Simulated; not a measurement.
**Simulated STM of 1T-PbSTe, 2 layers, AA**

Wanted: filled- and empty-state images of 1T-PbSTe, 2 layers, AA.

Main program and level: unnamed code; plane-wave DFT, PBE-D3(BJ), built-in PAW, in the first sound run; inputs show where later runs differ.

## (1) Starting point

The cell holds 6 atoms: 2 Te, 2 Pb and 2 S. Cell: a = 3.646 Å, b = 3.646 Å, c = 48.615 Å, α = 90.0°, β = 90.0°, γ = 120.0°. Vacuum lies along c.

## (2) Relaxing the slab

The starting cell is a guess, so the in-plane lattice and the atoms are relaxed first, with the slab cut off from its images along the normal.

The input, input.yaml:

```yaml
crystal:
  lattice:
    - [3.645692, 0.0, 0.0]
    - [-1.822846, 3.1572618864, 0.0]
    - [0.0, 0.0, 48.615463082]
  atoms:
    - { symbol: Te, position: [0.6666666667, 0.3333333333, 0.4093347824] }
    - { symbol: Pb, position: [0.0, 0.0, 0.4445769103] }
    - { symbol: S, position: [0.3333333333, 0.6666666667, 0.4676029004] }
    - { symbol: Te, position: [0.6666666667, 0.3333333333, 0.5323970996] }
    - { symbol: Pb, position: [0.0, 0.0, 0.5676392276] }
    - { symbol: S, position: [0.3333333333, 0.6666666667, 0.5906652176] }
  periodic: [true, true, false]
kpoints:
  mp_grid: { grid: [9, 9, 1] }
hamiltonian:
  xc: pbe
  dispersion: d3bj
scf:
  occupations: { method: fermi_dirac, width: 0.05 }
  convergence: { dr2_threshold: 1.0e-09 }
relax:
  f_tol: 0.015
  max_steps: 90
  cell: {}
output:
  write_potential: true
  write_density: true
  volumetric_format: npy
```

Started as:

```
dft run input.yaml --threads 2 --pin off --max-ram 3072MiB --backend cpu --events-out ev --progress --plain --runs-dir out
```

Numbers of over 12 decimals in the logs are rounded to 6 here.

The log of the run:

```text
Warning: relax.cell: scf.convergence.dr2_threshold = 1e-9 eV is looser than the 1.69481159858e-10 eV advised for a relaxation that steers and ends on the stress (1e-10 eV for each atom of the cell: 6, times the square of relax.cell.stress_2d_tol = 0.05 N/m over 18.8 Å (the atoms' height at the walk's start and 5 Å past either face), 2.657e-2 GPa, over a crystal's default 0.05). What an SCF threshold leaves in a stress goes as its square root, and in the free energy as the threshold itself, and one threshold admits the most on a small cell: [figures from the program's tests cut] Set scf.convergence.dr2_threshold to 1.69481159858e-10 eV or tighter. [rest of the remark cut]
Engine: dft, aarch64-unknown-linux-gnu
Pseudopotentials: kind: paw
Pseudopotential: Te, paw, valence charge 16, recommended cutoff 420 eV (normal), Te.paw
Pseudopotential: Pb, paw, valence charge 14, recommended cutoff 420 eV (normal), Pb.paw
Pseudopotential: S, paw, valence charge 6, recommended cutoff 420 eV (normal), S.paw
Functional definition: PBE
  parameter kappa = 0.804
  parameter beta = 0.066725
  exchange = pbe_x(kappa = kappa, mu = beta*pi^2/3)
  correlation = pbe_c(beta = beta)
Crystal: 6 atoms, lattice volume = 559.584 Å³
Basis set: ecut = 420 eV, 10771 PW (Γ), exchange–correlation on 50×50×720 points (8 copies of the dense FFT grid, shifted against one another)
Bands: 44, of which v1, the nominal top of the filled ones, is band 36 counted from 1 (35 counted from 0)
Symmetry: 6 space group operations
Space group: P3m1 (ITA 156), of the structure as read, at distance tolerance 8.2e-5 Å
k-points: 12 of 81 (time reversal used)
Non-local potential: Te, projectors of the file, l = 0: 2, l = 1: 2, l = 2: 2, l = 3: 2
Non-local potential: Pb, projectors of the file, l = 0: 2, l = 1: 2, l = 2: 2, l = 3: 2
Non-local potential: S, projectors of the file, l = 0: 2, l = 1: 2, l = 2: 2
PAW form: soft (Blöchl's): semilocal exchange-correlation on the pseudo side does not see the compensation charge
PAW one-centre angular grid: Te, 590 points (default); XC on 64 Gauss nodes
PAW one-centre angular grid: Pb, 590 points (default); XC on 64 Gauss nodes
PAW one-centre angular grid: S, 110 points (default); XC on 64 Gauss nodes
Initial density: superposition of atomic densities (neutral atoms: chi_scale 0, normalization atom), corrected by the library's trained network
Initial wavefunctions: pseudopotential atomic-orbital guess
Functional: x = pbe(κ = 0.804, μ = 0.219515), c = pbe(β = 0.066725)
SCF iter   1: F=—  HF=-39572.692475 eV  |F-HF|=—  |Δ(HF+E_count)|=         —  Δρ=1.73e-3  dr2=4.61e-1  ethr=1.77e-3  ⟨swp⟩=21.2  Hψ=4736  notcnv=0  defer=11
preconditioner: auto → LDOS  [metal: Δε(μ)=0.056 eV  Ē_g=14.520 eV  σ=0.050 eV  W_gap=0.26  n_scr=28 (ndim 8)  ℏωp=11.3 eV  f_vac=0.739  D(μ)=2.43/eV (n_scr^D=12)  β→1.0]
SCF iter   2: F=—  HF=-39572.682112 eV  |F-HF|=—  |Δ(HF+E_count)|=   1.04e-2  Δρ=4.75e-4  dr2=3.14e-2  ethr=6.40e-4  ⟨swp⟩=3.8  Hψ=767  notcnv=0  defer=19
SCF iter   3: F=—  HF=-39572.681948 eV  |F-HF|=—  |Δ(HF+E_count)|=   1.64e-4  Δρ=2.69e-4  dr2=3.44e-3  ethr=4.37e-5  ⟨swp⟩=3.8  Hψ=1013  notcnv=0  defer=19
SCF iter   4: F=—  HF=-39572.681629 eV  |F-HF|=—  |Δ(HF+E_count)|=   3.19e-4  Δρ=9.20e-5  dr2=2.02e-4  ethr=4.77e-6  ⟨swp⟩=3.2  Hψ=1010  notcnv=0  defer=19
SCF iter   5: F=—  HF=-39572.681616 eV  |F-HF|=—  |Δ(HF+E_count)|=   1.30e-5  Δρ=2.11e-5  dr2=4.39e-6  ethr=2.80e-7  ⟨swp⟩=3.1  Hψ=1081  notcnv=0  defer=19
SCF iter   6: F=—  HF=-39572.681638 eV  |F-HF|=—  |Δ(HF+E_count)|=   2.16e-5  Δρ=6.71e-6  dr2=6.62e-7  ethr=6.10e-9  ⟨swp⟩=3.7  Hψ=1295  notcnv=0  defer=19
SCF iter   7: F=—  HF=-39572.681638 eV  |F-HF|=—  |Δ(HF+E_count)|=   1.55e-7  Δρ=2.30e-6  dr2=4.86e-8  ethr=9.20e-10  ⟨swp⟩=3.8  Hψ=1198  notcnv=0  defer=19
SCF iter   8: F=—  HF=-39572.681638 eV  |F-HF|=—  |Δ(HF+E_count)|=   3.68e-8  Δρ=7.75e-7  dr2=7.71e-9  ethr=6.75e-11  ⟨swp⟩=2.8  Hψ=1073  notcnv=0  defer=19
SCF iter   9: F=-39572.681638 eV  HF=-39572.681638 eV  |F-HF|=1.96e-9  |Δ(HF+E_count)|=   9.64e-9  Δρ=2.13e-7  dr2=3.05e-10  ethr=1.39e-12  ⟨swp⟩=10.2  Hψ=4838  notcnv=0
SCF 1 converged in 9 iterations: F = -39572.681638 eV  dr2 = 3.05e-10
  greatest PAW one-centre occupation: 0.998 electrons in one spin orbital (limit 2), on the Te atom at site 3 (counted from 0), in its partial waves of l = 2
relax step   1: F+E_penalty+E_count = -39572.68163816 eV  Δ(F+E_penalty+E_count) = +0.000e0 eV  max|allowed force component| = 6.003e0 eV/Å  Δτ_max = 0.0000 Å  P = +44.078 N/m  Ω = 559.584 Å³  fix = [c, alpha, beta]  reactions: c +0.000 N/m  (9 SCF iters, accepted)
Crystal: 6 atoms, lattice volume = 577.129 Å³
Basis set: ecut = 420 eV, 11335 PW (Γ), exchange–correlation on 50×50×720 points (8 copies of the dense FFT grid, shifted against one another)
Initial density: handed on by an earlier stage of this run
Initial wavefunctions: those handed on with the density
iter 1 solved again at ethr=4.01e-4 eV; its pass at ethr=3.10e-3 eV (dr2=2.89e-1 eV) is discarded
SCF iter   1: F=—  HF=-39576.452465 eV  |F-HF|=—  |Δ(HF+E_count)|=         —  Δρ=5.09e-3  dr2=2.89e-1  ethr=4.01e-4  ⟨swp⟩=3.8  Hψ=4197  notcnv=0
preconditioner: auto → LDOS  [metal: Δε(μ)=0.124 eV  Ē_g=13.888 eV  σ=0.050 eV  W_gap=0.48  n_scr=28 (ndim 8)  ℏωp=11.1 eV  f_vac=0.731  D(μ)=3.60/eV (n_scr^D=16)  β→1.0]
SCF iter   2: F=—  HF=-39576.419944 eV  |F-HF|=—  |Δ(HF+E_count)|=   3.25e-2  Δρ=2.21e-3  dr2=4.50e-2  ethr=4.01e-4  ⟨swp⟩=4.8  Hψ=1162  notcnv=0  defer=2
SCF iter   3: F=—  HF=-39576.411709 eV  |F-HF|=—  |Δ(HF+E_count)|=   8.23e-3  Δρ=8.47e-4  dr2=1.42e-2  ethr=6.26e-5  ⟨swp⟩=3.5  Hψ=1222  notcnv=0  defer=3
SCF iter   4: F=—  HF=-39576.409651 eV  |F-HF|=—  |Δ(HF+E_count)|=   2.06e-3  Δρ=2.71e-4  dr2=1.84e-3  ethr=1.97e-5  ⟨swp⟩=2.8  Hψ=918  notcnv=0  defer=3
SCF iter   5: F=—  HF=-39576.409453 eV  |F-HF|=—  |Δ(HF+E_count)|=   1.98e-4  Δρ=4.96e-5  dr2=6.78e-5  ethr=2.55e-6  ⟨swp⟩=2.8  Hψ=901  notcnv=0  defer=3
SCF iter   6: F=—  HF=-39576.409477 eV  |F-HF|=—  |Δ(HF+E_count)|=   2.31e-5  Δρ=1.59e-5  dr2=2.90e-6  ethr=9.41e-8  ⟨swp⟩=3.2  Hψ=1044  notcnv=0  defer=3
SCF iter   7: F=—  HF=-39576.409510 eV  |F-HF|=—  |Δ(HF+E_count)|=   3.33e-5  Δρ=5.17e-6  dr2=3.21e-7  ethr=4.03e-9  ⟨swp⟩=3.3  Hψ=1168  notcnv=0  defer=3
SCF iter   8: F=—  HF=-39576.409510 eV  |F-HF|=—  |Δ(HF+E_count)|=   1.08e-7  Δρ=1.95e-6  dr2=3.20e-8  ethr=4.46e-10  ⟨swp⟩=3.0  Hψ=1051  notcnv=0  defer=3
SCF iter   9: F=—  HF=-39576.409510 eV  |F-HF|=—  |Δ(HF+E_count)|=   3.01e-8  Δρ=4.86e-7  dr2=1.05e-9  ethr=4.44e-11  ⟨swp⟩=3.5  Hψ=1299  notcnv=0  defer=3
[...]
relax step   6: F+E_penalty+E_count = -39578.51546265 eV  Δ(F+E_penalty+E_count) = -2.348e-2 eV  max|allowed force component| = 9.821e-2 eV/Å  Δτ_max = 0.1250 Å  P = -1.041 N/m  Ω = 618.414 Å³  energy of the carried Pulay correction = -2.333e-3 eV  fix = [c, alpha, beta]  reactions: c -0.000 N/m  (11 SCF iters, accepted)
relax step   7: F+E_penalty+E_count = -39578.52707333 eV  Δ(F+E_penalty+E_count) = -1.161e-2 eV  max|allowed force component| = 6.366e-2 eV/Å  Δτ_max = 0.0396 Å  P = -0.613 N/m  Ω = 609.790 Å³  energy of the carried Pulay correction = -2.006e-3 eV  fix = [c, alpha, beta]  reactions: c -0.000 N/m  (9 SCF iters, accepted)
relax step   8: F+E_penalty+E_count = -39578.53803632 eV  Δ(F+E_penalty+E_count) = -1.096e-2 eV  max|allowed force component| = 1.216e-1 eV/Å  Δτ_max = 0.1322 Å  P = +0.121 N/m  Ω = 590.558 Å³  energy of the carried Pulay correction = -1.258e-3 eV  fix = [c, alpha, beta]  reactions: c +0.000 N/m  (9 SCF iters, accepted)
relax step   9: F+E_penalty+E_count = -39578.53980350 eV  Δ(F+E_penalty+E_count) = -1.767e-3 eV  max|allowed force component| = 5.921e-2 eV/Å  Δτ_max = 0.0202 Å  P = +0.053 N/m  Ω = 591.109 Å³  energy of the carried Pulay correction = -1.280e-3 eV  fix = [c, alpha, beta]  reactions: c +0.000 N/m  (9 SCF iters, accepted)
relax step  10: F+E_penalty+E_count = -39578.54149248 eV  Δ(F+E_penalty+E_count) = -1.689e-3 eV  max|allowed force component| = 5.789e-2 eV/Å  Δτ_max = 0.0673 Å  P = +0.241 N/m  Ω = 584.966 Å³  energy of the carried Pulay correction = -1.036e-3 eV  fix = [c, alpha, beta]  reactions: c +0.000 N/m  (9 SCF iters, accepted)
relax step  11: F+E_penalty+E_count = -39578.54240610 eV  Δ(F+E_penalty+E_count) = -9.136e-4 eV  max|allowed force component| = 2.174e-2 eV/Å  Δτ_max = 0.0195 Å  P = -0.036 N/m  Ω = 588.510 Å³  energy of the carried Pulay correction = -1.177e-3 eV  fix = [c, alpha, beta]  reactions: c -0.000 N/m  (8 SCF iters, accepted)
relax step  12: F+E_penalty+E_count = -39578.54248581 eV  Δ(F+E_penalty+E_count) = -7.971e-5 eV  max|allowed force component| = 1.443e-2 eV/Å  Δτ_max = 0.0073 Å  P = +0.007 N/m  Ω = 588.590 Å³  energy of the carried Pulay correction = -1.180e-3 eV  fix = [c, alpha, beta]  reactions: c +0.000 N/m  (7 SCF iters, accepted)
Initial wavefunctions: pseudopotential atomic-orbital guess (no wavefunctions were taken with the density)
iter 1 solved again at ethr=1.11e-6 eV; its pass at ethr=3.10e-3 eV (dr2=8.00e-4 eV) is discarded
SCF iter   1: F=—  HF=-39578.540400 eV  |F-HF|=—  |Δ(HF+E_count)|=         —  Δρ=1.16e-4  dr2=2.72e-6  ethr=1.11e-6  ⟨swp⟩=5.8  Hψ=5649  notcnv=0
eigensolver tolerance schedule: the retry pair's looser diagonalisation over-reported the residual by 293.07 of it (diagonalisation noise at 0.12 of the residual, at the tolerance the schedule requests for it); recorded, not acted on — ethr = c·dr2/N_el stays at c = 1.0e-1
preconditioner: auto → LDOS  [metal: Δε(μ)=0.039 eV  Ē_g=12.609 eV  σ=0.050 eV  W_gap=0.19  n_scr=28 (ndim 8)  ℏωp=11.0 eV  f_vac=0.701  D(μ)=4.13/eV (n_scr^D=16)  β→1.0]
SCF iter   2: F=—  HF=-39578.543495 eV  |F-HF|=—  |Δ(HF+E_count)|=   3.10e-3  Δρ=9.73e-6  dr2=4.91e-7  ethr=3.78e-9  ⟨swp⟩=4.0  Hψ=1354  notcnv=0
SCF iter   3: F=—  HF=-39578.543487 eV  |F-HF|=—  |Δ(HF+E_count)|=   8.03e-6  Δρ=3.53e-6  dr2=4.58e-8  ethr=6.82e-10  ⟨swp⟩=2.8  Hψ=1094  notcnv=0
SCF iter   4: F=—  HF=-39578.543494 eV  |F-HF|=—  |Δ(HF+E_count)|=   7.16e-6  Δρ=5.87e-7  dr2=3.45e-9  ethr=6.36e-11  ⟨swp⟩=3.8  Hψ=1438  notcnv=0
SCF iter   5: F=-39578.543495 eV  HF=-39578.543495 eV  |F-HF|=2.39e-8  |Δ(HF+E_count)|=   5.68e-7  Δρ=2.74e-7  dr2=9.02e-10  ethr=1.39e-12  ⟨swp⟩=18.2  Hψ=4674  notcnv=0
SCF 13 converged in 5 iterations: F = -39578.543495 eV  dr2 = 9.02e-10
relax step  13: F+E_penalty+E_count = -39578.54349499 eV  Δ(F+E_penalty+E_count) = -1.009e-3 eV  max|allowed force component| = 1.439e-2 eV/Å  Δτ_max = 0.0000 Å  P = +0.000 N/m  Ω = 588.590 Å³  fix = [c, alpha, beta]  reactions: c +0.000 N/m  stress off target by 6.75e-5 N/m on what of the cell is left free  SCF on the basis re-selected at this cell (its energy is not comparable with the rows above)  (5 SCF iters)
basis re-selected at this cell: Δ(F+E_penalty+E_count) = -1.009e-3 eV, ΔP = -0.007 N/m vs the last step (what re-selecting the basis moved, of the pressure what is left beyond the Pulay correction that the steps carried, after the strain that the cell walked since its last selection, with what the two solves' SCF thresholds leave and, on support functions, any second-order correction that the steps lacked; it is no m [...]
WARN: The output density's exchange-correlation potential varies sharply where the density is thin. Do not read a vacuum level from v_tot or v_xc, or from such a field of the output density. On a cell that repeats whose density bears no net charge and no dipole along the vacuum's axis use v_es (v_loc + v_h of the components); under efield.dipole_correction with no amplitude use v_es + v_field, which holds any externa [...]
SCF converged after 5 iterations
Free energy (F): -39578.543495 eV
Harris-Foulkes:  -39578.543495 eV  (|F-HF|=2.39e-8)
Internal energy: -39578.508442 eV  (E = F + TS)
E sigma→0 (E₀):  -39578.525969 eV
Entropy (-TS):   -0.035053 eV (-5.842 meV/atom)
Fermi energy:    -5.524786 eV
--- Per-component energies (eV) ---
  E_band       = -1635.742195
  E_kinetic    = 1148.860321
  E_local      = -310980.340360  (includes V_loc(G=0)·N_el)
  E_nonlocal   = 137.632583
  E_hartree    = 155071.336528
  E_xc         = -881.841872
  E_vxc        = -644.669859  (∫ρ·V_xc dr)
  E_paw        = -31336.860083  (= ΣΔE_a)
  E_vpaw       = -1439.902724  (= ΣTr[D̂ρ^β])
  E_aug_tail   = -0.000268  (compensation charges beyond the density's cutoff)
  E_ewald      = 147264.713649
  E_disp       = -2.008941  (pairwise vdW)
  E_smearing   = -0.035053  (= −TS)
  E_closure    = 0.000000  (closes the sum)
  Σ components = -39578.543495   (vs F -39578.543495, Δ=0.00e0)
--- Forces (eV/Å), atoms counted from 1 ---
  atom   1  Te     0.00000000    -0.00000000    -0.00113796
  atom   2  Pb     0.00000000     0.00000000    -0.00860892
  atom   3  S      0.00000000     0.00000000     0.00606169
  atom   4  Te     0.00000000     0.00000000     0.00469933
  atom   5  Pb     0.00000000     0.00000000    -0.01438805
  atom   6  S     -0.00000000     0.00000000     0.01338433
  max |Σ_I F_I| component: 1.04e-5 eV/Å
--- 2D stress c σ (N/m, compression-positive) ---
        0.000067       0.000000       0.000000
        0.000000       0.000067      -0.000000
        0.000000      -0.000000       0.000000
  P = ½ c Tr σ = 0.0001 N/m
--- Band table (eV; the first three rows and the last of 12) ---
  k-point 0: bands = [... 32 lower, -6.0242, -4.5938, -4.4161, -4.4161, -4.1551, -4.1551, -2.4050, -1.5954, ... 4 higher]
  k-point 1: bands = [... 32 lower, -6.0838, -5.1563, -4.9916, -4.5707, -4.3873, -4.3586, -2.0015, -1.7130, ... 4 higher]
  k-point 2: bands = [... 32 lower, -6.8497, -6.2426, -5.5194, -4.9912, -4.8830, -4.7390, -2.7297, -2.0087, ... 4 higher]
  k-point 11: bands = [... 32 lower, -8.0929, -7.3670, -7.0615, -6.7944, -6.0016, -5.9721, -3.2506, -3.0951, ... 4 higher]
  the weakly bound empty levels are not read free of the cell's end (no_gap_told)
--- Relaxed structure (12 steps of the walk, 12 accepted, 1 SCFs on fresh bases) ---
  F+E_penalty+E_count = -39578.54349499 eV   max|allowed force component| = 1.439e-2 eV/Å   (the final SCF, on the basis selected at the relaxed cell)
  cell:  # Å, volume = 588.5899 Å³
    - [3.738986, 3.4525784855826415e-18, 0]
    - [-1.869493, 3.238057, 0]
    - [0, 0, 48.615463082]
  atoms:
    - { symbol: Te, position: [0.666667, 0.333333, 0.388918] }
    - { symbol: Pb, position: [-6.584368147322412e-18, 0, 0.440129] }
    - { symbol: S, position: [0.333333, 0.666667, 0.475680] }
    - { symbol: Te, position: [0.666667, 0.333333, 0.521230] }
    - { symbol: Pb, position: [1.401529723898189e-17, 0, 0.577106] }
    - { symbol: S, position: [0.333333, 0.666667, 0.609153] }
```

Elapsed: 7.1 min, on 2 threads of Arm Neoverse N1, shared host; peak memory 0.84 GiB; 14 min of CPU time.

The steps of the relaxation:

```csv
step,energy less that of the first step (eV),largest force component (eV/Å),volume (Å³)
1,0.0000,6.0029,559.58
2,-3.7279,3.0998,577.13
3,-5.1983,1.2630,594.88
4,-5.6758,0.6045,609.85
5,-5.8103,0.2315,620.51
6,-5.8338,0.0982,618.41
7,-5.8454,0.0637,609.79
8,-5.8564,0.1216,590.56
9,-5.8582,0.0592,591.11
10,-5.8599,0.0579,584.97
11,-5.8608,0.0217,588.51
12,-5.8608,0.0144,588.59
13*,-5.8619,0.0144,588.59
```

Relaxation steps marked * repeat the geometry before them on a plane-wave basis chosen anew for their cell, so energy and pressure can jump there.

Forces are held to the 6 operations that the run works with; a distortion that breaks them can't arise in this run.

```csv
cell as run,before,after,change
a (Å),3.646,3.739,+2.6 %
b (Å),3.646,3.739,+2.6 %
```

The atoms that moved most (Å, along periodic axes as changes of fractional coordinates times the final cell, across vacuum about the mean position):

```csv
atom,dx,dy,dz,length
Te1,0.000,0.000,-0.993,0.993
S6,0.000,0.000,0.899,0.899
Te4,0.000,0.000,-0.543,0.543
Pb5,0.000,0.000,0.460,0.460
S3,0.000,0.000,0.393,0.393
Pb2,0.000,0.000,-0.216,0.216
```

Final coordinates:

```xyz
6
Lattice="3.7390 0.0000 0.0000 -1.8695 3.2381 0.0000 0.0000 0.0000 48.6155" Properties=species:S:1:pos:R:3
Te    1.8695    1.0794   18.9074
Pb    0.0000    0.0000   21.3971
S     0.0000    2.1587   23.1254
Te    1.8695    1.0794   25.3398
Pb    0.0000    0.0000   28.0563
S     0.0000    2.1587   29.6143
```

This step gave:

| Quantity | Value |
| --- | --- |
| energy at zero smearing | -39578.5260 eV |

The lattice constant a goes from 3.646 to 3.739 Å.

[end of part 1 of 3]

[Logs are printed without paths, hosts, clocks, repeated set-up lines and the standing remarks that a program may print on its own settings, such as how far it seeks lower states.]

[Hosts, paths, dates, database ids (printed as entryN), source tags and the programs' standing remarks are cut or masked in the printed files.]
